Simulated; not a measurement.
## Phonons of LiMo2 in the C11b ordering

Question: is the lattice of LiMo2 in the C11b ordering stable, and if so, what are its coupling constant and resistivity?

Method: DFT PBE, scalar-relativistic, plane waves, PAW.

Report form: the programs' logs are mostly left out.

The structure was built from a prototype and need not be the compound's stable phase.

## Step 1: The structure

Symmetry: I4/mmm, No. 139, tetragonal system. The conventional cell has a = 3.271 Å, b = 3.271 Å, c = 9.814 Å, α = 90.00°, β = 90.00°, γ = 90.00°. Nearest to Li lie 8 Mo at 2.83 Å. Nearest to Mo lie 4 Li at 2.83 Å and 4 Mo at 2.83 Å. Farther neighbours are not listed.

## Step 2: Rough relaxation

The start is far from rest, so a relaxation with loose thresholds does the first part.

The input, input.yaml:

```yaml
crystal:
  lattice:
    - [3.27128, 0.0, 0.0]
    - [0.0, 3.27128, 0.0]
    - [1.63564, 1.63564, 4.90692]
  atoms:
    - { symbol: Li, position: [0.0, 0.0, 0.0] }
    - { symbol: Mo, position: [0.66666667, 0.66666667, 0.66666667] }
    - { symbol: Mo, position: [0.33333333, 0.33333333, 0.33333333] }
kpoints:
  mp_grid: { grid: [6, 6, 6] }
hamiltonian:
  xc: pbe
scf:
  occupations: { method: gaussian, width: 0.1 }
output:
  forces: true
  stress: true
  eigenvalues: true
relax:
  adjacent_minimum: "off"
  f_tol: 0.05
  max_steps: 80
  cell: { stress_tol: 0.5 }
```

The run is started by

```sh
$ dft run input.yaml --threads 4 --pin off --max-ram 8192MiB --backend cpu --events-out ev --progress --plain --runs-dir out
```

Run time: 4.8 s. Hardware: 4 threads of Arm Neoverse V2, shared host; peak memory 0.34 GiB; 16 s of CPU time.

Step by step:

```csv
step,energy less that of the first step (eV),largest force component (eV/Å),pressure (GPa),volume (Å³)
1,0.0000,2.4599,-18.88,52.51
2,-0.9001,0.4989,-2.54,47.88
3,-0.9646,0.4205,-1.34,47.61
4,-1.0372,0.6700,-0.63,45.91
5,-1.0995,0.5645,0.66,44.29
6,-1.1333,0.0052,1.17,43.35
7,-1.1335,0.0019,-0.69,43.92
8,-1.1346,0.0023,0.00,43.69
9*,-1.1337,0.0021,-0.01,43.69
```

Relaxation steps marked * repeat the geometry before them on a plane-wave basis chosen anew for their cell, so energy and pressure can jump there.

The run keeps the 16 symmetry operations that it works with, so distortions that break them were not tested.

```csv
cell as run,before,after,change
a (Å),3.271,3.310,+1.2 %
b (Å),3.271,3.310,+1.2 %
c (Å),5.425,4.624,-14.8 %
α (°),72.45,69.02,-4.7 %
β (°),72.45,69.02,-4.7 %
volume (Å³/atom),17.50,14.56,-16.8 %
```

The atoms that moved most (Å, as changes of fractional coordinates times the final cell):

```csv
atom,dx,dy,dz,length
Mo2,0.000,0.000,-0.014,0.014
Mo3,0.000,0.000,0.014,0.014
```

The relaxed structure:

```xyz
3
Lattice="3.3102 0.0000 0.0000 0.0000 3.3102 0.0000 1.6551 1.6551 3.9873" Properties=species:S:1:pos:R:3 pbc="T T T"
Li    0.0000    0.0000    0.0000
Mo    3.3102    3.3102    2.6446
Mo    1.6551    1.6551    1.3426
```

This step gave:

- pressure: -0.007022 GPa
- volume per atom: 14.56 Å³
- metallic on mesh: yes
- gap on the k-mesh: 0 eV

The largest force is now 0.0021 eV/Å and the largest stress component 0.073 GPa.

## Step 3: Relaxing cell and atoms

Lattice constant and positions set the bands and the force constants, so the cell is relaxed first.

input.yaml, the sections that differ from step 2:

```yaml
crystal:
  lattice:
    - [3.3101735502, 0.0, 0.0]
    - [0.0, 3.3101735502, 0.0]
    - [1.6550867751, 1.6550867751, 3.9872656823]
  atoms:
    - { symbol: Li, position: [0.0, 0.0, 0.0] }
    - { symbol: Mo, position: [0.6683664371, 0.6683664371, 0.6632671259] }
    - { symbol: Mo, position: [0.3316335629, 0.3316335629, 0.3367328741] }
kpoints:
  mp_grid: { grid: [10, 10, 10] }
relax:
  adjacent_minimum: "off"
  f_tol: 0.005
  max_steps: 80
  cell: { stress_tol: 0.05 }
# hamiltonian, scf, output: as in step 2
```

The job ended after 8.2 s (4 threads; peak memory 0.38 GiB).

The steps of the relaxation:

```csv
step,energy less that of the first step (eV),largest force component (eV/Å),pressure (GPa),volume (Å³)
1,0.0000,0.0610,0.21,43.69
2,-0.0011,0.0467,-0.04,43.80
3,-0.0011,0.0690,0.64,43.72
4,-0.0014,0.0102,-0.03,43.84
5,-0.0015,0.0003,0.05,43.84
6,-0.0015,0.0001,0.00,43.85
7,-0.0016,0.0001,0.00,43.85
```

The log counts 1 steps on a newly chosen plane-wave basis, not all of them marked here; energy and pressure can jump at such steps. Relaxation step 3 was tried and not accepted.

```csv
"conventional cell, symmetrised",before,after,change
a (Å),3.310,3.302,-0.2 %
b (Å),3.310,3.302,-0.2 %
c (Å),7.975,8.042,+0.8 %
volume (Å³/atom),14.56,14.62,+0.4 %
```

The relaxed structure:

```cif
data_structure
_symmetry_space_group_name_H-M 'P 1'
_symmetry_Int_Tables_number 1
_cell_length_a 3.3025
_cell_length_b 3.3025
_cell_length_c 4.6497
_cell_angle_alpha 69.199
_cell_angle_beta 69.199
_cell_angle_gamma 90.000
_cell_volume 43.85
loop_
_atom_site_label
_atom_site_type_symbol
_atom_site_fract_x
_atom_site_fract_y
_atom_site_fract_z
_atom_site_occupancy
Li1 Li 0.00000 0.00000 0.00000 1
Mo2 Mo 0.66949 0.66949 0.66102 1
Mo3 Mo 0.33051 0.33051 0.33898 1
```

Numbers from this step:

```
pressure        : 2.34e-4 GPa
volume per atom : 14.62 Å³
```

The largest force is now 8.1e-5 eV/Å and the largest stress component 9.5e-4 GPa.

## Step 4: Tight relaxation

No force is left; the cell is relaxed once more with another smearing and tight thresholds.

The input, input.yaml:

```yaml
crystal:
  lattice:
    - [3.3024817526, 0.0, 0.0]
    - [0.0, 3.3024817526, 0.0]
    - [1.6512408763, 1.6512408763, 4.0207838725]
  atoms:
    - { symbol: Li, position: [0.0, 0.0, 0.0] }
    - { symbol: Mo, position: [0.6694922952, 0.6694922952, 0.6610154096] }
    - { symbol: Mo, position: [0.3305077048, 0.3305077048, 0.3389845904] }
kpoints:
  mp_grid: { grid: [10, 10, 10] }
hamiltonian:
  xc: pbe
scf:
  occupations: { method: methfessel_paxton, width: 0.2 }
output:
  forces: true
  stress: true
  eigenvalues: true
relax:
  adjacent_minimum: "off"
  f_tol: 0.001
  max_steps: 60
  cell: { stress_tol: 0.01 }
```

Wall time 4.4 s (4 threads); peak memory 0.4 GiB.

Little changed from the start: no atom moved by 0.005 Å and no cell edge by 0.1 %.

Numbers from this step:

* pressure: -0.005178 GPa
* volume per atom: 14.61 Å³

The largest force is now 1.8e-5 eV/Å and the largest stress component 0.0095 GPa, small enough for phonons.

## Step 5: Phonons by linear response: q 2×2×2, k 6×6×6

Before any scattering is computed, the phonons show whether the structure is a minimum.

The input, input.yaml:

```yaml
crystal:
  lattice:
    - [3.3017754619, 0.0, 0.0]
    - [0.0, 3.3017754619, 0.0]
    - [1.650887731, 1.650887731, 4.0216794428]
  atoms:
    - { symbol: Li, position: [0.0, 0.0, 0.0] }
    - { symbol: Mo, position: [0.6694114692, 0.6694114692, 0.6611770617] }
    - { symbol: Mo, position: [0.3305885308, 0.3305885308, 0.3388229383] }
kpoints:
  mp_grid: { grid: [6, 6, 6] }
hamiltonian:
  xc: pbe
scf:
  occupations: { method: methfessel_paxton, width: 0.2 }
output:
  eigenvalues: true
phonons:
  method: dfpt
  qmesh: [2, 2, 2]
  temperatures: { t_max: 1000, t_step: 50 }
  qpath:
    path:
      - [[0.0, 0.0, 0.0], [0.5, 0.5, 0.5], [0.5, 0.5, 0.75], [0.5, 0.0, 0.5], [0.0, 0.0, 0.0], [0.0, 0.0, 0.5], [0.41574607, 0.0, 0.70787303]]
      - [[0.58425393, 0.0, 0.29212697], [0.0, 0.0, 0.0]]
      - [[0.5, 0.5, 0.5], [0.58425393, 0.41574607, 0.5]]
      - [[0.41574607, 0.41574607, 0.91574607], [0.0, 0.0, 0.5]]
    npoints: 10
```

Elapsed: 22 s, on 4 threads; peak memory 0.51 GiB; 82 s of CPU time.

This step gave:

```
share of imaginary modes in the plain interpolation between solved wavevectors : 0.0362
highest frequency, solved or plainly interpolated                              : 513.5 cm⁻¹
```

Solved on the 2×2×2 mesh alone; all other wavevectors are interpolated. Phonon branches along the path, in cm⁻¹:

```csv
point,branch 1,branch 2,branch 3,branch 4,branch 5,branch 6,branch 7,branch 8,branch 9
Γ,0,0,0,221,222,222,450,450,510
halfway,22,80,153,170,175,226,440,450,512
X,96,115,149,163,188,224,444,450,511
halfway,98,111,150,174,187,216,445,449,512
P,104,104,150,187,196,196,447,447,512
halfway,66,120,144,162,188,193,443,446,512
N,-79,116,154,155,178,186,439,444,513
halfway,-69,93,124,181,199,207,444,447,512
Γ,0,0,0,221,222,222,450,450,510
halfway,33,33,107,180,180,231,448,448,510
M,77,77,109,109,162,234,446,446,510
halfway,102,110,122,128,146,202,444,444,511
S,97,110,145,148,162,163,440,444,513
jump to S0,97,110,145,148,162,163,440,444,513
halfway,-66,103,125,167,202,209,443,447,512
Γ,0,0,0,221,222,222,450,450,510
jump to X,96,115,149,163,188,224,444,450,511
halfway,100,115,149,162,185,222,444,449,512
R,109,114,147,160,178,216,445,448,512
jump to G,109,114,147,160,178,216,445,448,512
halfway,99,132,133,144,145,182,441,447,512
M,77,77,109,109,162,234,446,446,510
```

Lowest modes at the softest wavevector of the mesh. Modes at q = (0.500, 0.000, 0.000), with each element's share of the kinetic energy (negative means imaginary):

```csv
mode,frequency (cm⁻¹),Li %,Mo %
1,-79.4,3,97
2,116.0,0,100
3,153.7,0,100
4,155.4,0,100
5,178.2,2,98
6,186.2,0,100
```

Displacements in mode 1 (-79.4 cm⁻¹), the largest set to 1, in the home cell:
```
Li1  0.70  0.00  0.76
Mo2 -0.33  0.00 -1.00
Mo3  0.33  0.00  1.00
```

Displacements in mode 6 (186.2 cm⁻¹), the largest set to 1, in the home cell:
```
Li1  0.00  0.00  0.00
Mo2 -1.00  0.00  0.51
Mo3 -1.00  0.00  0.51
```

Among the solved wavevectors the lowest mode, translations apart, is -79.4 cm⁻¹, imaginary.

## Step 6: Phonons by linear response: q 2×2×2, k 8×8×8

An imaginary mode on so few k-points may come from the sampling, so the phonons are repeated with another k mesh.

Changes to input.yaml since step 5:

```diff
@@ -10,3 +10,3 @@
 kpoints:
-  mp_grid: { grid: [6, 6, 6] }
+  mp_grid: { grid: [8, 8, 8] }
 hamiltonian:
```

The mesh is denser.

Elapsed: 42 s, on 4 threads; peak memory 0.66 GiB; 2.7 min of CPU time.

This step gave:

- share of imaginary modes in the plain interpolation between solved wavevectors: 0.0189
- highest frequency, solved or plainly interpolated: 516.6 cm⁻¹

Solved on the 2×2×2 mesh alone; all other wavevectors are interpolated. The phonon branches at the labelled points (cm⁻¹):

```csv
point,branch 1,branch 2,branch 3,branch 4,branch 5,branch 6,branch 7,branch 8,branch 9
Γ,0,0,0,227,227,230,452,452,512
halfway,46,88,156,178,183,230,442,453,514
X,102,107,146,161,192,224,443,451,514
halfway,101,103,150,174,188,217,445,450,514
P,100,100,155,184,197,197,447,447,514
halfway,86,123,146,168,193,197,445,448,515
N,-22,127,156,171,188,191,443,448,516
halfway,-50,97,127,192,207,213,447,450,514
Γ,0,0,0,227,227,230,452,452,512
halfway,26,26,109,192,192,237,450,450,513
M,80,80,131,131,164,238,447,447,514
halfway,107,113,133,146,159,208,446,447,515
S,116,128,156,158,166,174,444,447,516
jump to S0,116,128,156,158,166,174,444,447,516
halfway,-43,110,131,181,209,214,446,450,514
Γ,0,0,0,227,227,230,452,452,512
jump to X,102,107,146,161,192,224,443,451,514
halfway,106,107,146,161,189,222,444,451,515
R,108,116,147,160,183,217,444,450,515
jump to G,108,116,147,160,183,217,444,450,515
halfway,101,140,148,150,159,189,444,448,516
M,80,80,131,131,164,238,447,447,514
```

Lowest modes at the softest wavevector of the mesh. The modes at q = (0.000, 0.500, 0.000) (shares of kinetic energy by element, %) (negative means imaginary):

```csv
mode,frequency (cm⁻¹),Li %,Mo %
1,-21.7,4,96
2,126.8,0,100
3,156.1,0,100
4,171.2,0,100
5,187.8,2,98
6,190.7,0,100
```

Displacements in mode 1 (-21.7 cm⁻¹), the largest set to 1, in the home cell:
```
Li1  0.00  0.77  0.76
Mo2  0.00 -0.31 -1.00
Mo3  0.00  0.31  1.00
```

Displacements in mode 4 (171.2 cm⁻¹), the largest set to 1, in the home cell:
```
Li1  0.06  0.00  0.00
Mo2 -1.00  0.00  0.00
Mo3  1.00  0.00  0.00
```

The modes has structure finer than the step of the table below, so its rows give means over 20 cm⁻¹, whole bins alone (the curve runs from -61.5 to 542 cm⁻¹). Peaks (cm⁻¹: height): Li 447.2: 0.148, 515.5: 0.0881; Mo 101.7: 0.0312, 151.1: 0.0523, 177.7: 0.0588.

Phonopy on the run's constants, 19x19x15 mesh, Gaussian sigma 4.3 cm⁻¹. Modes against wavenumber; means over each step; values in 1/cm⁻¹/cell:

```csv
wavenumber (cm⁻¹),Li,Mo
-40,1.3e-4,0.00427
-20,1.0e-4,0.00321
0,3.4e-5,0.00103
20,9.4e-5,0.00292
40,1.8e-4,0.00577
60,2.5e-4,0.00889
80,3.7e-4,0.0141
100,6.8e-4,0.0267
120,4.4e-4,0.0262
140,3.9e-4,0.0406
160,6.0e-4,0.0452
180,5.5e-4,0.0548
200,4.1e-4,0.0364
220,1.3e-4,0.0225
240,5.0e-6,0.00264
260,0,9.0e-7
280,0,0
300,0,0
320,0,0
340,0,0
360,0,0
380,0,0
400,0,0
420,9.5e-5,2.7e-6
440,0.0680,0.00229
460,0.0286,0.00102
480,0,0
500,0.00799,1.8e-4
520,0.0410,8.8e-4
```

No LO-TO term; unit eigenvectors of the mass-weighted matrix. The modes at Γ (shares of kinetic energy by element, %):

```csv
mode,frequency (cm⁻¹),symmetry,Li %,Mo %
1,0.0,unnamed,3,97
2,0.0,unnamed,3,97
3,0.0,unnamed,3,97
4,227.3,Eg,0,100
5,227.3,Eg,0,100
6,229.8,A1g,0,100
7,451.5,Eu,97,3
8,451.5,Eu,97,3
9,511.6,A2u,97,3
```

Displacements in mode 5 (227.3 cm⁻¹), the largest set to 1:
```
Li1  0.00  0.00  0.00
Mo2 -1.00  0.74  0.00
Mo3  1.00 -0.74  0.00
```

Displacements in mode 6 (229.8 cm⁻¹), the largest set to 1:
```
Li1  0.00  0.00  0.00
Mo2  0.00  0.00  1.00
Mo3  0.00  0.00 -1.00
```

Among the solved wavevectors the lowest mode, translations apart, is -21.7 cm⁻¹, imaginary.

## Step 7: Lattice stability: Fermi–Dirac smearing of 0.3 eV

The phonons are repeated on the same meshes with a wide Fermi–Dirac smearing, to see whether the soft mode comes from sharp features of the Fermi surface.

Changes to input.yaml since step 6:

```diff
@@ -14,3 +14,3 @@
 scf:
-  occupations: { method: methfessel_paxton, width: 0.2 }
+  occupations: { method: fermi_dirac, width: 0.3 }
 output:
```

Run time: 47 s. Hardware: 4 threads; peak memory 0.68 GiB.

Numbers from this step:

```yaml
zero_point_energy: 0.1415 eV/cell
share_of_imaginary_modes_in_the_plain_interpolation_between_solved_wavevectors: 0
highest_frequency_solved_or_plainly_interpolated: 521 cm⁻¹
debye_temperature_second_moment: 556 K
```

Solved on the 2×2×2 mesh alone; all other wavevectors are interpolated. The phonon branches at the labelled points (cm⁻¹):

```csv
point,branch 1,branch 2,branch 3,branch 4,branch 5,branch 6,branch 7,branch 8,branch 9
Γ,0,0,0,186,186,212,450,450,518
halfway,84,87,148,162,174,203,444,451,520
X,96,131,149,153,179,207,445,448,520
halfway,99,119,156,164,176,201,446,448,521
P,107,107,160,173,185,185,447,447,521
halfway,107,123,149,164,182,186,446,447,521
N,90,128,150,159,177,189,445,446,521
halfway,39,96,126,178,178,191,447,449,519
Γ,0,0,0,186,186,212,450,450,518
halfway,40,40,106,159,159,226,449,449,518
M,81,81,114,114,153,238,448,448,519
halfway,108,115,119,133,155,215,447,447,520
S,116,149,150,156,162,172,445,446,521
jump to S0,116,149,150,156,162,172,445,446,521
halfway,60,106,129,172,181,188,446,449,519
Γ,0,0,0,186,186,212,450,450,518
jump to X,96,131,149,153,179,207,445,448,520
halfway,100,131,149,154,177,206,446,448,521
R,111,130,149,157,171,202,446,447,521
jump to G,111,130,149,157,171,202,446,447,521
halfway,113,132,136,143,154,200,444,449,520
M,81,81,114,114,153,238,448,448,519
```

Lowest modes at the softest wavevector of the mesh. The modes at q = (0.000, 0.000, 0.500) (shares of kinetic energy by element, %):

```csv
mode,frequency (cm⁻¹),Li %,Mo %
1,81.1,0,100
2,81.1,0,100
3,114.0,5,95
4,114.0,5,95
5,152.8,0,100
6,238.3,0,100
```

Displacements in mode 1 (81.1 cm⁻¹), the largest set to 1, in the home cell (x, y, z of the real part, then of the imaginary part):
```
Li1  0.00  0.00  0.00  0.00  0.00  0.00
Mo2 -0.96  0.93  0.00 -0.28 -0.29  0.00
Mo3 -0.96  0.93  0.00 -0.28 -0.29  0.00
```

Displacements in mode 6 (238.3 cm⁻¹), the largest set to 1, in the home cell:
```
Li1  0.00  0.00 -0.17
Mo2  0.00  0.00 -1.00
Mo3  0.00  0.00  1.00
```

Among the solved wavevectors the lowest mode, translations apart, is 81.1 cm⁻¹, so these are real on this k mesh.

## Step 8: Results

| Property | Result |
| --- | --- |
| phonon run of the rows without a label of their own | PBE, q 2×2×2, k 8×8×8 |
| softest mode on the q mesh | -21.7 cm⁻¹ at q = (0, 0.5, 0) |
| highest frequency, solved or plainly interpolated | 517 cm⁻¹ |

**Reading.** The lattice is dynamically unstable at this level: a mode at q = (0, 0.5, 0) is imaginary, 21.7i cm⁻¹, so no harmonic coupling constant or resistivity is defined for this structure. These meshes are coarse, and single modes of a metal can move by tens of cm⁻¹ with the k mesh. The mode is weak and these meshes are coarse, so a denser k mesh or another smearing could remove it. The structure was built by hand as an ordered model, and its stability against other phases was not tested.

[Logs are printed without paths, hosts, clocks, repeated set-up lines and the standing remarks that a program may print on its own settings, such as how far it seeks lower states.]

[Hosts, paths, dates, database ids (printed as entryN), source tags and the programs' standing remarks are cut or masked in the printed files.]
